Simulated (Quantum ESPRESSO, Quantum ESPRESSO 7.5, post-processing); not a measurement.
# graphene, 1 layer: cutoff convergence

Aim: how far one choice must go before the vacuum level and the energy of graphene, 1 layer stand still, and what it costs.

Program: Quantum ESPRESSO 7.5. Level of theory: plane-wave DFT, PBE, GBRV ultrasoft pseudopotentials. Results are calculated unless marked as measured.

Report form: the programs' logs are mostly left out.

### Step 1. Set-up

The cell holds 2 atoms: 2 C. Its edges and angles: a = 2.467 Å, b = 2.467 Å, c = 17.000 Å, α = 90.0°, β = 90.0°, γ = 120.0°. It derives from C. Vacuum lies along c.

### Step 2. Self-consistent run: ecutwfc 60 Ry, ecutrho 300 Ry

The first run is the reference of the series.

c0.in reads:

```
&control
  prefix = 'c0'
  outdir = './out'
  pseudo_dir = './pseudo'
  calculation = 'scf'
  tprnfor = .true.
/
&system
  ibrav = 0
  nat = 2
  ntyp = 1
  ecutwfc = 60
  ecutrho = 300
  occupations = 'smearing'
  smearing = 'fd'
  degauss = 0.004
  assume_isolated = 'esm'
  esm_bc = 'bc1'
/
&electrons
  conv_thr = 1e-07
  mixing_beta = 0.4
  electron_maxstep = 120
  mixing_mode = 'local-TF'
/
ATOMIC_SPECIES
  C   12.0110  c_pbe_v1.2.uspp.F.UPF
CELL_PARAMETERS angstrom
  2.46700000000000 0.00000000000000 0.00000000000000
  -1.23350000000000 2.13648467113621 0.00000000000000
  0.00000000000000 0.00000000000000 17.00000000000000
ATOMIC_POSITIONS crystal
  C   0.666666666667 0.333333333333 0.000000000000
  C   0.333333333333 0.666666666667 0.000000000000
K_POINTS automatic
  12 12 1 0 0 0
```

On the command line:

```console
> OMP_NUM_THREADS=1 mpirun -n 4 pw.x -nk 4 -in c0.in > c0.out
```

Run time: 16 s. Hardware: 4 MPI ranks of Arm Neoverse V1, shared host; peak memory 0.3 GiB; 62 s of CPU time.

Read from the output:

- free energy: -312.6770 eV
- energy at zero smearing: -312.6760 eV
- Fermi energy: -4.252 eV
- valence top, on the run's zero: -4.252 eV
- conduction bottom, on the run's zero: -4.252 eV
- gap by band count: 2.22e-8 eV
- vacuum line at the lower end of the cell, over the Fermi level: 4.252 eV
- vacuum line at the upper end of the cell, over the Fermi level: 4.252 eV

Electrostatic potential energy of an electron; zero at the Fermi level. The potential energy, planar mean by z:

z (Å), potential energy, planar mean (eV) and a bar from the least value:
```
     -8.5        4.3 ##############################
     -8.0        4.3 ##############################
     -7.5        4.3 ##############################
     -7.0        4.3 ##############################
     -6.5        4.3 ##############################
     -6.0        4.3 ##############################
     -5.5        4.3 ##############################
     -5.0        4.3 ##############################
     -4.5        4.3 ##############################
     -4.0        4.3 ##############################
     -3.5        4.3 ##############################
     -3.0        4.2 ##############################
     -2.5        4.2 ##############################
     -2.0        4.2 ##############################
     -1.5        3.8 ##############################
     -1.0        1.9 ############################
     -0.5       -9.1 ##################
      0.0      -28.6 
      0.5       -9.1 ##################
      1.0        1.9 ############################
      1.5        3.8 ##############################
      2.0        4.2 ##############################
      2.5        4.2 ##############################
      3.0        4.2 ##############################
      3.5        4.3 ##############################
      4.0        4.3 ##############################
      4.5        4.3 ##############################
      5.0        4.3 ##############################
      5.5        4.3 ##############################
      6.0        4.3 ##############################
      6.5        4.3 ##############################
      7.0        4.3 ##############################
      7.5        4.3 ##############################
      8.0        4.3 ##############################
```

The program's own clock; routines nest. Time by routine:

```
  routine  wall time (s)  calls
    PWSCF          15.12      1
electrons          14.65      1
  c_bands           7.69     21
  cegterg           5.63    105
    h_psi           4.83    776
     fftw           4.76   6618
  mix_rho           4.69     21
 vloc_psi           4.54    776
     ffts           3.03   2225
 sum_band           1.04     21
 v_of_rho           0.84     22
      fft            0.4    295
     newd           0.33     22
 init_run           0.32      1
```

By band count these two levels touch or overlap: there is no gap, and they are no band edges.

The vacuum levels are read from the outermost 0.7 Å of the cell on either side.

The run needed 21 iterations to bring the estimated error under 1e-07 Ry.

Inside the slab this potential holds the local part of the pseudopotentials, which can be repulsive at the nuclei; only its value in the vacuum has a meaning of its own.

### Step 3. Self-consistent run: ecutwfc 50 Ry, ecutrho 250 Ry

c1.in, as its differences from the input of step 2:

```diff
@@ -1,3 +1,3 @@
 &control
-  prefix = 'c0'
+  prefix = 'c1'
   outdir = './out'
@@ -11,4 +11,4 @@
   ntyp = 1
-  ecutwfc = 60
-  ecutrho = 300
+  ecutwfc = 50
+  ecutrho = 250
   occupations = 'smearing'
```

On the command line:

```console
> OMP_NUM_THREADS=1 mpirun -n 4 pw.x -nk 4 -in c1.in > c1.out
```

Wall time 14 s (4 MPI ranks); peak memory 0.27 GiB.

Numbers from this step:

| Quantity | Value |
| --- | --- |
| free energy | -312.6764 eV |
| energy at zero smearing | -312.6754 eV |
| Fermi energy | -4.255 eV |
| valence top, on the run's zero | -4.255 eV |
| conduction bottom, on the run's zero | -4.255 eV |
| gap by band count | 7.00e-9 eV |
| vacuum line at the lower end of the cell, over the Fermi level | 4.255 eV |
| vacuum line at the upper end of the cell, over the Fermi level | 4.255 eV |

The program's own clock; routines nest. Time by routine:

```
  routine  wall time (s)  calls
    PWSCF          13.19      1
electrons          12.79      1
  c_bands           6.62     20
  cegterg           5.27    100
    h_psi           4.56    870
     fftw           4.43   6754
  mix_rho           4.31     20
 vloc_psi            4.3    870
     ffts           2.94   2148
 sum_band           0.85     20
 v_of_rho           0.74     21
      fft           0.48    282
 init_run           0.27      1
     newd           0.23     21
```

By band count these two levels touch or overlap: there is no gap, and they are no band edges.

Counted from each run's own zero (the Fermi level), the vacuum level differs from the first run's by +3 meV.

### Step 4. Self-consistent run: ecutwfc 40 Ry, ecutrho 200 Ry

c2.in, as its differences from the input of step 3:

```diff
@@ -1,3 +1,3 @@
 &control
-  prefix = 'c1'
+  prefix = 'c2'
   outdir = './out'
@@ -11,4 +11,4 @@
   ntyp = 1
-  ecutwfc = 50
-  ecutrho = 250
+  ecutwfc = 40
+  ecutrho = 200
   occupations = 'smearing'
```

On the command line:

```console
> OMP_NUM_THREADS=1 mpirun -n 4 pw.x -nk 4 -in c2.in > c2.out
```

Wall time 6.4 s (4 MPI ranks); peak memory 0.24 GiB; 25 s of CPU time.

Numbers from this step:

```
free energy                                                    : -312.6667 eV
energy at zero smearing                                        : -312.6656 eV
Fermi energy                                                   : -4.254 eV
valence top, on the run's zero                                 : -4.254 eV
conduction bottom, on the run's zero                           : -4.254 eV
gap by band count                                              : 1.19e-9 eV
vacuum line at the lower end of the cell, over the Fermi level : 4.254 eV
vacuum line at the upper end of the cell, over the Fermi level : 4.254 eV
```

The program's own clock; routines nest. Time by routine:

```
  routine  wall time (s)  calls
    PWSCF            5.9      1
electrons           5.57      1
  c_bands            2.8     18
  cegterg           2.05     90
    h_psi           1.61    748
  mix_rho           1.59     18
 vloc_psi           1.47    748
     fftw           1.44   5908
     ffts           0.89   1614
 v_of_rho           0.58     19
 sum_band           0.38     18
      fft           0.35    256
 init_run           0.22      1
     newd            0.2     19
```

By band count these two levels touch or overlap: there is no gap, and they are no band edges.

Counted from each run's own zero (the Fermi level), the vacuum level differs from the first run's by +2 meV.

### Step 5. SCF with pw.x: ecutwfc 34 Ry, ecutrho 170 Ry

c3.in, as its differences from the input of step 4:

```diff
@@ -1,3 +1,3 @@
 &control
-  prefix = 'c2'
+  prefix = 'c3'
   outdir = './out'
@@ -11,4 +11,4 @@
   ntyp = 1
-  ecutwfc = 40
-  ecutrho = 200
+  ecutwfc = 34
+  ecutrho = 170
   occupations = 'smearing'
```

On the command line:

```console
> OMP_NUM_THREADS=1 mpirun -n 4 pw.x -nk 4 -in c3.in > c3.out
```

Elapsed: 5.5 s, on 4 MPI ranks; peak memory 0.22 GiB.

Read from the output:

```
free energy                                                    : -312.6559 eV
energy at zero smearing                                        : -312.6549 eV
Fermi energy                                                   : -4.257 eV
valence top, on the run's zero                                 : -4.257 eV
conduction bottom, on the run's zero                           : -4.257 eV
gap by band count                                              : 3.25e-9 eV
vacuum line at the lower end of the cell, over the Fermi level : 4.257 eV
vacuum line at the upper end of the cell, over the Fermi level : 4.257 eV
```

The program's own clock; routines nest. Time by routine:

```
  routine  wall time (s)  calls
    PWSCF              5      1
electrons           4.72      1
  c_bands           2.81     16
  cegterg           2.11     80
    h_psi           1.76    744
     fftw           1.68   5666
 vloc_psi           1.64    744
  mix_rho           1.17     16
     ffts           0.74   1396
 sum_band           0.32     16
 v_of_rho            0.3     17
 init_run           0.18      1
      fft           0.14    230
     newd           0.11     17
```

By band count these two levels touch or overlap: there is no gap, and they are no band edges.

Counted from each run's own zero (the Fermi level), the vacuum level differs from the first run's by +5 meV.

### Step 6. Ground state: ecutwfc 28 Ry, ecutrho 140 Ry

c4.in, as its differences from the input of step 5:

```diff
@@ -1,3 +1,3 @@
 &control
-  prefix = 'c3'
+  prefix = 'c4'
   outdir = './out'
@@ -11,4 +11,4 @@
   ntyp = 1
-  ecutwfc = 34
-  ecutrho = 170
+  ecutwfc = 28
+  ecutrho = 140
   occupations = 'smearing'
```

On the command line:

```console
> OMP_NUM_THREADS=1 mpirun -n 4 pw.x -nk 4 -in c4.in > c4.out
```

It took 3.1 s on 4 MPI ranks; peak memory 0.2 GiB.

Numbers from this step:

```
free energy                                                    : -312.6505 eV
energy at zero smearing                                        : -312.6495 eV
Fermi energy                                                   : -4.255 eV
valence top, on the run's zero                                 : -4.255 eV
conduction bottom, on the run's zero                           : -4.255 eV
gap by band count                                              : 1.22e-7 eV
vacuum line at the lower end of the cell, over the Fermi level : 4.255 eV
vacuum line at the upper end of the cell, over the Fermi level : 4.255 eV
```

By band count these two levels touch or overlap: there is no gap, and they are no band edges.

Counted from each run's own zero (the Fermi level), the vacuum level differs from the first run's by +3 meV.

### Step 7. SCF with pw.x: ecutwfc 22 Ry, ecutrho 110 Ry

c5.in, as its differences from the input of step 6:

```diff
@@ -1,3 +1,3 @@
 &control
-  prefix = 'c4'
+  prefix = 'c5'
   outdir = './out'
@@ -11,4 +11,4 @@
   ntyp = 1
-  ecutwfc = 28
-  ecutrho = 140
+  ecutwfc = 22
+  ecutrho = 110
   occupations = 'smearing'
```

On the command line:

```console
> OMP_NUM_THREADS=1 mpirun -n 4 pw.x -nk 4 -in c5.in > c5.out
```

Elapsed: 2.4 s, on 4 MPI ranks; peak memory 0.19 GiB.

This step gave:

* free energy: -312.5372 eV
* energy at zero smearing: -312.5361 eV
* Fermi energy: -4.256 eV
* valence top, on the run's zero: -4.256 eV
* conduction bottom, on the run's zero: -4.256 eV
* gap by band count: 2.78e-8 eV
* vacuum line at the lower end of the cell, over the Fermi level: 4.256 eV
* vacuum line at the upper end of the cell, over the Fermi level: 4.256 eV

By band count these two levels touch or overlap: there is no gap, and they are no band edges.

Counted from each run's own zero (the Fermi level), the vacuum level differs from the first run's by +4 meV.

### Step 8. Ground state: ecutwfc 18 Ry, ecutrho 90 Ry

c6.in, as its differences from the input of step 7:

```diff
@@ -1,3 +1,3 @@
 &control
-  prefix = 'c5'
+  prefix = 'c6'
   outdir = './out'
@@ -11,4 +11,4 @@
   ntyp = 1
-  ecutwfc = 22
-  ecutrho = 110
+  ecutwfc = 18
+  ecutrho = 90
   occupations = 'smearing'
```

On the command line:

```console
> OMP_NUM_THREADS=1 mpirun -n 4 pw.x -nk 4 -in c6.in > c6.out
```

Elapsed: 2 s, on 4 MPI ranks; peak memory 0.09 GiB; 7.7 s of CPU time.

Read from the output:

```
free energy                                                    : -311.9104 eV
energy at zero smearing                                        : -311.9094 eV
Fermi energy                                                   : -4.261 eV
valence top, on the run's zero                                 : -4.261 eV
conduction bottom, on the run's zero                           : -4.261 eV
gap by band count                                              : 8.61e-8 eV
vacuum line at the lower end of the cell, over the Fermi level : 4.261 eV
vacuum line at the upper end of the cell, over the Fermi level : 4.261 eV
```

By band count these two levels touch or overlap: there is no gap, and they are no band edges.

Counted from each run's own zero (the Fermi level), the vacuum level differs from the first run's by +9 meV.

### Step 9. Self-consistent run: ecutwfc 40 Ry, ecutrho 160 Ry

c7.in, as its differences from the input of step 8:

```diff
@@ -1,3 +1,3 @@
 &control
-  prefix = 'c6'
+  prefix = 'c7'
   outdir = './out'
@@ -11,4 +11,4 @@
   ntyp = 1
-  ecutwfc = 18
-  ecutrho = 90
+  ecutwfc = 40
+  ecutrho = 160
   occupations = 'smearing'
```

On the command line:

```console
> OMP_NUM_THREADS=1 mpirun -n 4 pw.x -nk 4 -in c7.in > c7.out
```

The job ended after 5.5 s (4 MPI ranks; peak memory 0.22 GiB).

Read from the output:

* free energy: -312.6666 eV
* energy at zero smearing: -312.6656 eV
* Fermi energy: -4.256 eV
* valence top, on the run's zero: -4.256 eV
* conduction bottom, on the run's zero: -4.256 eV
* vacuum line at the lower end of the cell, over the Fermi level: 4.256 eV
* vacuum line at the upper end of the cell, over the Fermi level: 4.256 eV

The program's own clock; routines nest. Time by routine:

```
  routine  wall time (s)  calls
    PWSCF           4.99      1
electrons           4.74      1
  c_bands           2.74     16
  cegterg            1.9     80
    h_psi            1.5    675
 vloc_psi           1.37    675
     fftw           1.33   5510
  mix_rho           1.31     16
     ffts           0.72   1311
 v_of_rho           0.31     17
 sum_band            0.3     16
 init_run           0.16      1
      fft           0.12    198
     newd           0.09     17
```

By band count these two levels touch or overlap: there is no gap, and they are no band edges.

Counted from each run's own zero (the Fermi level), the vacuum level differs from the first run's by +4 meV.

### Step 10. SCF with pw.x: ecutwfc 40 Ry, ecutrho 320 Ry

c8.in, as its differences from the input of step 9:

```diff
@@ -1,3 +1,3 @@
 &control
-  prefix = 'c7'
+  prefix = 'c8'
   outdir = './out'
@@ -12,3 +12,3 @@
   ecutwfc = 40
-  ecutrho = 160
+  ecutrho = 320
   occupations = 'smearing'
```

On the command line:

```console
> OMP_NUM_THREADS=1 mpirun -n 4 pw.x -nk 4 -in c8.in > c8.out
```

Wall time 7.4 s (4 MPI ranks); peak memory 0.32 GiB; 29 s of CPU time.

Read from the output:

```
free energy                                                    : -312.6668 eV
energy at zero smearing                                        : -312.6657 eV
Fermi energy                                                   : -4.254 eV
valence top, on the run's zero                                 : -4.254 eV
conduction bottom, on the run's zero                           : -4.254 eV
vacuum line at the lower end of the cell, over the Fermi level : 4.254 eV
vacuum line at the upper end of the cell, over the Fermi level : 4.254 eV
```

The program's own clock; routines nest. Time by routine:

```
  routine  wall time (s)  calls
    PWSCF           6.88      1
electrons           6.42      1
  c_bands           2.95     18
  cegterg           2.12     90
    h_psi           1.66    790
  mix_rho            1.6     18
 vloc_psi           1.51    790
     fftw           1.48   6150
 v_of_rho              1     19
     ffts           0.89   1624
      fft            0.6    256
 sum_band           0.49     18
     newd           0.37     19
 init_run           0.29      1
```

By band count these two levels touch or overlap: there is no gap, and they are no band edges.

Counted from each run's own zero (the Fermi level), the vacuum level differs from the first run's by +2 meV.

### Step 11. The series side by side

All levels:

```
                        level  vacuum level over the Fermi level (eV)  its change from the first (meV)  energy from the first (meV an atom)  SCF iterations  wall time (s)  peak memory (GiB)  CPU time (s)
ecutwfc 60 Ry, ecutrho 300 Ry                                   4.252                                0                                    0              21          15.65                0.3         62.33
ecutwfc 50 Ry, ecutrho 250 Ry                                   4.255                            3.216                               0.3092              20          13.72               0.27          54.6
ecutwfc 40 Ry, ecutrho 200 Ry                                   4.254                            2.321                                 5.18              18           6.43               0.24         25.44
ecutwfc 34 Ry, ecutrho 170 Ry                                   4.257                            4.921                                10.56              16           5.53               0.22         21.84
ecutwfc 28 Ry, ecutrho 140 Ry                                   4.255                             2.93                                13.24              14            3.1                0.2         12.14
ecutwfc 22 Ry, ecutrho 110 Ry                                   4.256                            3.906                                69.91              14           2.37               0.19          9.21
 ecutwfc 18 Ry, ecutrho 90 Ry                                   4.261                            9.276                                383.3              14              2               0.09          7.74
ecutwfc 40 Ry, ecutrho 160 Ry                                   4.256                            4.319                                5.193              16           5.52               0.22         21.81
ecutwfc 40 Ry, ecutrho 320 Ry                                   4.254                            2.021                                5.116              18           7.41               0.32         29.38
```

### Step 12. Outcome

| Quantity | Value |
| --- | --- |
| vacuum level over the Fermi level, ecutwfc 60 Ry, ecutrho 300 Ry | 4.252 eV |
| cheapest step of the main series that, with all steps before it, keeps the vacuum level within 20 meV of the first | ecutwfc 18 Ry, ecutrho 90 Ry: +9 meV, 7.7 s of CPU time against 62 s |
| setting with the largest shift of the level | ecutwfc 18 Ry, ecutrho 90 Ry: +9 meV |

**Reading.** The cheapest step of the main series that, with all steps before it, keeps the vacuum level within 20 meV of the first is ecutwfc 18 Ry, ecutrho 90 Ry: +9 meV, 7.7 s of CPU time against 62 s. Over the series the energy moves by up to 383 meV an atom and the vacuum level by up to 9 meV. The times come from a shared host and are rough. Peak memory is sampled during the run and can miss the peak. The geometry is as built, not relaxed.

[Logs are printed without paths, hosts, clocks, repeated set-up lines and the standing remarks that a program may print on its own settings, such as how far it seeks lower states.]

[Hosts, paths, dates, database ids (printed as entryN), source tags and the programs' standing remarks are cut or masked in the printed files.]

[Maps of the electrostatic potential energy from the unnamed code leave out the sawtooth potential of an applied field or a dipole correction, so their vacuum need not be flat; planar profiles and work functions include it.]
